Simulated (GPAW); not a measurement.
# CO/Ti(0001): work function by functional and basis

Wanted: work functions and dipole of CO/Ti(0001), with the cost of each level.

Main program and level: GPAW 26.7.0; GPAW, PAW setups; slab in vacuum.

### 1. Set-up

The cell holds 6 atoms: 4 Ti, 1 C and 1 O. Its edges and angles: a = 2.950 Å, b = 2.950 Å, c = 28.029 Å, α = 90.0°, β = 90.0°, γ = 60.0°. Vacuum lies along c.

Structure file:

```
Ti C O
1.0
     2.95000    0.00000    0.00000
     1.47500    2.55477    0.00000
     0.00000    0.00000   28.02917
Ti C O
4 1 1
Direct
  0.66667 0.66667 0.32109
  0.00000 0.00000 0.40466
  0.66667 0.66667 0.48823
  0.00000 0.00000 0.57179
  0.50000 0.00000 0.63752
  0.50000 0.00000 0.67891
```

### 2. Relaxing the atoms

The atoms are relaxed first, since the surface dipole, and with it the work function, follows the positions of the outer layers. The lowest 2 atoms are held at bulk positions and keep their forces.

run.py reads:

```python
import json
import numpy as np
from ase import Atoms
from ase.constraints import FixAtoms
from ase.optimize import BFGS
from gpaw import GPAW, PW

slab = Atoms(
    ['Ti', 'Ti', 'Ti', 'Ti', 'C', 'O'],
    positions=[
        [2.95000, 1.70318, 9.00000],
        [0.00000, 0.00000, 11.34230],
        [2.95000, 1.70318, 13.68460],
        [0.00000, 0.00000, 16.02690],
        [1.47500, 0.00000, 17.86917],
        [1.47500, 0.00000, 19.02917]],
    cell=[[2.95, 0.0, 0.0], [1.475, 2.55477, 0.0], [0.0, 0.0, 28.02917]],
    pbc=[True, True, False])

slab.calc = GPAW(mode=PW(500), xc='PBE', kpts={'size': (12, 12, 1), 'gamma': True},
                 occupations={'name': 'fermi-dirac', 'width': 0.1}, nbands='160%',
                 convergence={'density': 1e-05}, maxiter=200,
                 poissonsolver={'dipolelayer': 'xy'},
                 symmetry={'tolerance': 1e-3, 'extra_ids': [1, 1, 0, 0, 0, 0]}, txt='slab.txt')
result = {}
slab.set_constraint(FixAtoms([0, 1]))
path = []
opt = BFGS(slab, maxstep=0.2)
opt.attach(lambda: path.append((slab.get_potential_energy(), slab.positions.tolist(), slab.get_forces().tolist())))
result['relaxed'] = bool(opt.run(fmax=0.03, steps=40))
result['path'] = path
energy = slab.get_potential_energy()
fermi = slab.calc.get_fermi_level()
v = slab.calc.get_electrostatic_potential().mean((0, 1)) - fermi
n = slab.calc.get_pseudo_density().mean((0, 1))
L = slab.cell[2, 2]
z = np.arange(len(v)) * L / len(v)
low, high = slab.positions[:, 2].min(), slab.positions[:, 2].max()
below, above = np.interp([low - 6.8, high + 6.8], z, v)
slopes = [np.interp(x, z, np.gradient(v, z)) for x in (low - 6.8, high + 6.8)]
eps = np.array([[slab.calc.get_eigenvalues(k, s) for k in range(len(slab.calc.get_ibz_k_points()))]
                for s in range(slab.calc.get_number_of_spins())]) - fermi
top, bottom = eps[eps < 0].max(), eps[eps > 0].min()
dipole = slab.get_dipole_moment()[2]
print(f'energy {energy:.4f} eV, Fermi level {fermi:.4f} eV, dipole {dipole:.5f} e A')
print(f'potential 6.8 A off the faces, from the Fermi level: lower {below:.4f} eV, upper {above:.4f} eV')
print(f'slope of the potential there: lower {slopes[0]:.5f}, upper {slopes[1]:.5f} eV/A')
print(f'nearest levels on the mesh: {top:.4f} and {bottom:.4f} eV')
print('magnetic moment', round(slab.get_magnetic_moment(), 3))
result.update(energy=energy, fermi=fermi, dipole=dipole, below=below, above=above, slopes=slopes, edges=[top, bottom],
              z=z.tolist(), v=v.tolist(), n=n.tolist(), positions=slab.positions.tolist(),
              forces=slab.get_forces(apply_constraint=False).tolist(), moments=slab.get_magnetic_moments().tolist())
json.dump(result, open('result.json', 'w'))
```

The run is started by

```sh
$ OMP_NUM_THREADS=1 OPENBLAS_NUM_THREADS=1 python run.py
```

The log of the run:

```text
Step          Energy          fmax
BFGS:    0      -40.729069        1.337486
BFGS:    1      -40.730726        1.919874
BFGS:    2      -40.752228        0.732400
[...]
BFGS:   39      -40.871120        0.227597
BFGS:   40      -40.874573        0.327597
energy -40.7426 eV, Fermi level 0.1147 eV, dipole -0.07967 e A
potential 6.8 A off the faces, from the Fermi level: lower 4.4154 eV, upper 6.3350 eV
slope of the potential there: lower 0.00003, upper 0.00116 eV/A
nearest levels on the mesh: -0.0024 and 0.0028 eV
magnetic moment 0.0
```

The job ended after 4.2 h (1 thread of Arm Neoverse V1, shared host; peak memory 0.44 GiB).

The run stopped without converging, so none of its numbers is a property of the system.

### 3. Plane waves, PBE

With the geometry fixed, the planar mean of the potential gives the vacuum level on each side.

This step: GPAW, PAW setups; slab in vacuum (GPAW 26.7.0).

Changes to run.py since step 2:

```diff
@@ -3,4 +3,2 @@
 from ase import Atoms
-from ase.constraints import FixAtoms
-from ase.optimize import BFGS
 from gpaw import GPAW, PW
@@ -12,6 +10,6 @@
         [0.00000, 0.00000, 11.34230],
-        [2.95000, 1.70318, 13.68460],
-        [0.00000, 0.00000, 16.02690],
-        [1.47500, 0.00000, 17.86917],
-        [1.47500, 0.00000, 19.02917]],
+        [2.95000, 1.79403, 13.69042],
+        [-0.00000, 0.31754, 15.95034],
+        [1.47500, -0.36787, 17.50836],
+        [1.47500, -0.42636, 18.68539]],
     cell=[[2.95, 0.0, 0.0], [1.475, 2.55477, 0.0], [0.0, 0.0, 28.02917]],
@@ -23,10 +21,4 @@
                  poissonsolver={'dipolelayer': 'xy'},
-                 symmetry={'tolerance': 1e-3, 'extra_ids': [1, 1, 0, 0, 0, 0]}, txt='slab.txt')
+                 symmetry={'tolerance': 1e-3}, txt='slab.txt')
 result = {}
-slab.set_constraint(FixAtoms([0, 1]))
-path = []
-opt = BFGS(slab, maxstep=0.2)
-opt.attach(lambda: path.append((slab.get_potential_energy(), slab.positions.tolist(), slab.get_forces().tolist())))
-result['relaxed'] = bool(opt.run(fmax=0.03, steps=40))
-result['path'] = path
 energy = slab.get_potential_energy()
```

The log of the run:

```text
energy -40.7426 eV, Fermi level 0.1146 eV, dipole -0.07969 e A
potential 6.8 A off the faces, from the Fermi level: lower 4.4153 eV, upper 6.3353 eV
slope of the potential there: lower 0.00003, upper 0.00116 eV/A
nearest levels on the mesh: -0.0024 and 0.0028 eV
magnetic moment 0.0
```

Elapsed: 9.7 min, on 1 thread; peak memory 0.43 GiB.

This run has no spin polarisation, although Ti can carry a moment.

Numbers from this step:

```
dipole along the normal                    : -0.07969 e·Å
levels nearest the Fermi level on the mesh : -0.002412, 0.002826 eV from the Fermi level
upper work function                        : 6.335 eV
lower work function                        : 4.415 eV
```

The electrostatic potential energy of an electron (without an applied field's), less the Fermi level, planar mean oscillates, so the rows of the table below give means over windows of 2.19 Å about each position, cut where the curve ends. Its maxima inside the range that stand out by 2 % of the span (Å: eV): 10.2: -0.192, 12.5: -0.366, 14.8: -0.764, 16.9: -3.40, 18.1: -1.22, 27.6: 6.34. Its minima: 9.0: -19.6, 11.3: -19.5, 13.7: -19.4, 15.9: -19.6, 17.5: -11.8, 18.7: -9.14.

Table of electrostatic potential energy of an electron (without an applied field's), less the Fermi level, planar mean by z; means over each step:

z (Å), electrostatic potential energy of an electron (without an applied field's), less the Fermi level, planar mean (eV) and a bar from the least value:
```
     1.09        4.5 ###########################
     3.29        4.4 ###########################
     5.48        4.4 ###########################
     7.67       -0.8 #################
     9.86       -7.9 #####
    12.05       -8.2 ####
    14.24       -8.7 ###
    16.43      -10.6 
    18.62       -2.5 ##############
    20.81        6.3 ##############################
    23.00        6.3 ##############################
    25.19        6.3 ##############################
    27.38        6.3 ##############################
```

The pseudo valence density, planar mean oscillates, so the rows of the table below give means over windows of 2.38 Å about each position, cut where the curve ends. Its maxima inside the range that stand out by 2 % of the span (Å: e/Å³): 9.0: 1.61, 11.2: 1.56, 13.7: 1.61, 16.0: 1.59, 18.7: 0.885. Its minima: 10.1: 0.193, 12.6: 0.189, 14.9: 0.208, 16.8: 0.364.

Pseudo valence density, planar mean against z; means over each step:

z (Å), pseudo valence density, planar mean (e/Å³) and a bar:
```
     3.57       0.00 
     5.95       0.00 
     8.33       0.58 #########################
    10.71       0.68 #############################
    13.09       0.68 #############################
    15.47       0.70 ##############################
    17.85       0.53 #######################
    20.23       0.07 ###
    22.61       0.00
```

Force by atom:

```
atom  x (eV/Å)  y (eV/Å)  z (eV/Å)   size
 Ti1     0.000     0.012     0.540  0.541
 Ti2     0.000     0.043    -0.595  0.597
 Ti3     0.000     0.041    -0.015  0.044
 Ti4     0.000    -0.086     0.011  0.087
  C5     0.000     0.020     0.327  0.328
  O6     0.000    -0.031    -0.265  0.266
```

The potential is flat to 0.001 eV/Å where it is read, so the vacuum is wide enough.

### 4. Self-consistent run: xc = "revPBE"

The same geometry under revPBE, to see how far the functional moves the levels against the vacuum.

Changes to run.py since step 3:

```diff
@@ -17,3 +17,3 @@
 
-slab.calc = GPAW(mode=PW(500), xc='PBE', kpts={'size': (12, 12, 1), 'gamma': True},
+slab.calc = GPAW(mode=PW(500), xc='revPBE', kpts={'size': (12, 12, 1), 'gamma': True},
                  occupations={'name': 'fermi-dirac', 'width': 0.1}, nbands='160%',
```

The log of the run:

```text
energy -38.9022 eV, Fermi level 0.2216 eV, dipole -0.07785 e A
potential 6.8 A off the faces, from the Fermi level: lower 4.3171 eV, upper 6.1930 eV
slope of the potential there: lower 0.00003, upper 0.00116 eV/A
nearest levels on the mesh: -0.0004 and 0.0079 eV
magnetic moment 0.0
```

Elapsed: 9.6 min, on 1 thread; peak memory 0.43 GiB.

This step gave:

```yaml
dipole_along_the_normal: -0.07785 e·Å
levels_nearest_the_fermi_level_on_the_mesh: -4.14e-4, 0.007909 eV from the Fermi level
upper_work_function: 6.193 eV
lower_work_function: 4.317 eV
```

The electrostatic potential energy of an electron (without an applied field's), less the Fermi level, planar mean oscillates, so the rows of the table below give means over windows of 2.19 Å about each position, cut where the curve ends. Its maxima inside the range that stand out by 2 % of the span (Å: eV): 10.2: -0.270, 12.5: -0.446, 14.8: -0.842, 16.9: -3.50, 18.1: -1.33, 27.6: 6.19. Its minima: 9.0: -19.7, 11.3: -19.6, 13.7: -19.5, 15.9: -19.7, 17.5: -11.9, 18.7: -9.25.

Table of electrostatic potential energy of an electron (without an applied field's), less the Fermi level, planar mean by z; means over each step:

```
z (Å)  electrostatic potential energy of an electron (without an applied field's), less the Fermi level, planar mean (eV)
 1.09                                                                                                                4.40
 3.29                                                                                                                4.32
 5.48                                                                                                                4.27
 7.67                                                                                                              -0.846
 9.86                                                                                                               -7.95
12.05                                                                                                               -8.29
14.24                                                                                                               -8.79
16.43                                                                                                               -10.7
18.62                                                                                                               -2.59
20.81                                                                                                                6.14
23.00                                                                                                                6.19
25.19                                                                                                                6.19
27.38                                                                                                                6.13
```

The pseudo valence density, planar mean oscillates, so the rows of the table below give means over windows of 2.38 Å about each position, cut where the curve ends. Its maxima inside the range that stand out by 2 % of the span (Å: e/Å³): 9.0: 1.62, 11.2: 1.56, 13.7: 1.61, 16.0: 1.59, 17.4: 0.438, 18.7: 0.885. Its minima: 10.1: 0.193, 12.6: 0.189, 14.9: 0.209, 16.8: 0.364, 17.5: 0.406.

Pseudo valence density, planar mean against z; means over each step:

```
z (Å)  pseudo valence density, planar mean (e/Å³)
 3.57                                      2.4e-5
 5.95                                     0.00447
 8.33                                       0.581
10.71                                       0.677
13.09                                       0.678
15.47                                       0.697
17.85                                       0.531
20.23                                      0.0649
22.61                                      5.4e-6
```

Force by atom:

```
atom  x (eV/Å)  y (eV/Å)  z (eV/Å)   size
 Ti1     0.000     0.012     0.428  0.428
 Ti2     0.000     0.045    -0.594  0.595
 Ti3     0.000     0.046    -0.019  0.050
 Ti4     0.000    -0.091    -0.020  0.094
  C5     0.000     0.028     0.189  0.191
  O6     0.000    -0.040     0.022  0.046
```

The upper face's work function is 6.193 eV, against 6.335 eV in the first plane-wave PBE run at this geometry.

### 5. OptPBE vdW: xc = "optPBE-vdW"

The same geometry under optPBE-vdW, to see how far the functional moves the levels against the vacuum (the van der Waals functionals take revPBE setups).

Changes to run.py since step 4:

```diff
@@ -17,3 +17,3 @@
 
-slab.calc = GPAW(mode=PW(500), xc='revPBE', kpts={'size': (12, 12, 1), 'gamma': True},
+slab.calc = GPAW(mode=PW(500), xc='optPBE-vdW', kpts={'size': (12, 12, 1), 'gamma': True},
                  occupations={'name': 'fermi-dirac', 'width': 0.1}, nbands='160%',
```

The log of the run:

```text
energy -74.5482 eV, Fermi level -0.0287 eV, dipole -0.08465 e A
potential 6.8 A off the faces, from the Fermi level: lower 4.5606 eV, upper 6.6001 eV
slope of the potential there: lower 0.00002, upper 0.00118 eV/A
nearest levels on the mesh: -0.0098 and 0.0001 eV
magnetic moment 0.0
```

It took 12 min on 1 thread; peak memory 0.62 GiB.

This step gave:

```
dipole along the normal                    : -0.08465 e·Å
levels nearest the Fermi level on the mesh : -0.009788, 1.25e-4 eV from the Fermi level
upper work function                        : 6.600 eV
lower work function                        : 4.561 eV
```

The electrostatic potential energy of an electron (without an applied field's), less the Fermi level, planar mean oscillates, so the rows of the table below give means over windows of 2.19 Å about each position, cut where the curve ends. Its maxima inside the range that stand out by 2 % of the span (Å: eV): 10.2: -0.218, 12.5: -0.378, 14.8: -0.770, 16.9: -3.36, 18.1: -1.15, 27.6: 6.60. Its minima: 9.0: -19.5, 11.3: -19.4, 13.7: -19.3, 15.9: -19.5, 17.5: -11.8, 18.7: -8.97.

Table of electrostatic potential energy of an electron (without an applied field's), less the Fermi level, planar mean by z; means over each step:

z (Å), electrostatic potential energy of an electron (without an applied field's), less the Fermi level, planar mean (eV) and a bar from the least value:
```
     1.09        4.6 ###########################
     3.29        4.6 ##########################
     5.48        4.5 ##########################
     7.67       -0.7 #################
     9.86       -7.8 #####
    12.05       -8.2 ####
    14.24       -8.7 ###
    16.43      -10.6 
    18.62       -2.3 ##############
    20.81        6.5 ##############################
    23.00        6.6 ##############################
    25.19        6.6 ##############################
    27.38        6.5 ##############################
```

The upper face's work function is 6.600 eV, against 6.335 eV in the first plane-wave PBE run at this geometry.

### 6. Self-consistent run: xc = "RPBE"

The same geometry under RPBE, to see how far the functional moves the levels against the vacuum.

Changes to run.py since step 5:

```diff
@@ -17,3 +17,3 @@
 
-slab.calc = GPAW(mode=PW(500), xc='optPBE-vdW', kpts={'size': (12, 12, 1), 'gamma': True},
+slab.calc = GPAW(mode=PW(500), xc='RPBE', kpts={'size': (12, 12, 1), 'gamma': True},
                  occupations={'name': 'fermi-dirac', 'width': 0.1}, nbands='160%',
```

The log of the run:

```text
energy -38.5455 eV, Fermi level 0.2386 eV, dipole -0.07820 e A
potential 6.8 A off the faces, from the Fermi level: lower 4.3061 eV, upper 6.1903 eV
slope of the potential there: lower 0.00002, upper 0.00115 eV/A
nearest levels on the mesh: -0.0014 and 0.0091 eV
magnetic moment 0.0
```

Elapsed: 10 min, on 1 thread; peak memory 0.43 GiB.

This step gave:

```yaml
dipole_along_the_normal: -0.07820 e·Å
levels_nearest_the_fermi_level_on_the_mesh: -0.001363, 0.009142 eV from the Fermi level
upper_work_function: 6.190 eV
lower_work_function: 4.306 eV
```

The upper face's work function is 6.190 eV, against 6.335 eV in the first plane-wave PBE run at this geometry.

### 7. Self-consistent run

The same geometry under vdW-DF2, to see how far the functional moves the levels against the vacuum (the van der Waals functionals take revPBE setups).

Changes to run.py since step 6:

```diff
@@ -17,3 +17,3 @@
 
-slab.calc = GPAW(mode=PW(500), xc='RPBE', kpts={'size': (12, 12, 1), 'gamma': True},
+slab.calc = GPAW(mode=PW(500), xc='vdW-DF2', kpts={'size': (12, 12, 1), 'gamma': True},
                  occupations={'name': 'fermi-dirac', 'width': 0.1}, nbands='160%',
```

The log of the run:

```text

```

Elapsed: 41 min, on 1 thread; peak memory 0.63 GiB.

The run was cut off at its time limit.

### 8. Self-consistent run: xc = "LDA"

The same geometry under LDA, to see how far the functional moves the levels against the vacuum.

Changes to run.py since step 7:

```diff
@@ -17,3 +17,3 @@
 
-slab.calc = GPAW(mode=PW(500), xc='vdW-DF2', kpts={'size': (12, 12, 1), 'gamma': True},
+slab.calc = GPAW(mode=PW(500), xc='LDA', kpts={'size': (12, 12, 1), 'gamma': True},
                  occupations={'name': 'fermi-dirac', 'width': 0.1}, nbands='160%',
```

The log of the run:

```text
energy -45.1146 eV, Fermi level -0.1737 eV, dipole -0.08702 e A
potential 6.8 A off the faces, from the Fermi level: lower 4.5942 eV, upper 6.6903 eV
slope of the potential there: lower 0.00004, upper 0.00117 eV/A
nearest levels on the mesh: -0.0000 and 0.0045 eV
magnetic moment 0.0
```

The job ended after 8.2 min (1 thread; peak memory 0.43 GiB).

Numbers from this step:

```
dipole along the normal                    : -0.08702 e·Å
levels nearest the Fermi level on the mesh : -4.08e-5, 0.004463 eV from the Fermi level
upper work function                        : 6.690 eV
lower work function                        : 4.594 eV
```

The upper face's work function is 6.690 eV, against 6.335 eV in the first plane-wave PBE run at this geometry.

(Part 1 of 2 ends here.)

[Logs are printed without paths, hosts, clocks, repeated set-up lines and the standing remarks that a program may print on its own settings, such as how far it seeks lower states.]

[Hosts, paths, dates, database ids (printed as entryN), source tags and the programs' standing remarks are cut or masked in the printed files.]
